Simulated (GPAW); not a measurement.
**Work function of TaGe2As4 monolayer at several levels**

The cell holds 7 atoms: 4 As, 2 Ge and 1 Ta. Its edges and angles: a = 3.763 Å, b = 3.763 Å, c = 24.245 Å, α = 90.0°, β = 90.0°, γ = 120.0°. Vacuum lies along c.

```yaml
method: GPAW, PAW setups; slab in vacuum (and 2 further levels or steps)
program: GPAW 26.7.0
settings_of_one_run: mode pw, cutoff 400 eV, PBE, k mesh (9, 9), fermi-dirac smearing, smearing width 0.05 eV, nbands 200, dipole on, probe 4.8 Å, vac 7 Å, collinear spin, starting moments 0 0 0 1 0 0 0 μB
cost: 10 runs, 1.8 h in all on 1 thread of Arm Neoverse V1, shared host (the runs of this entry)
notes: One magnetic start was tried; another order may lie lower. The layer’s cell and atoms come from the relaxation; spin-orbit coupling and temperature are left out.
work_function_upper_and_lower_face: 4.926 and 4.914 eV
dipole_along_the_normal: 5.9e-4 e Å, near the numerical noise
```

With plane waves and PBE the work function is 4.93 eV on the upper face and 4.91 eV on the lower. Over the sound runs of the table the upper face's work function spans 4.710 (lcao) to 5.219 eV (vdW-DF2).

[Logs are printed without paths, hosts, clocks, repeated set-up lines and the standing remarks that a program may print on its own settings, such as how far it seeks lower states.]

[Hosts, paths, dates, database ids (printed as entryN), source tags and the programs' standing remarks are cut or masked in the printed files.]
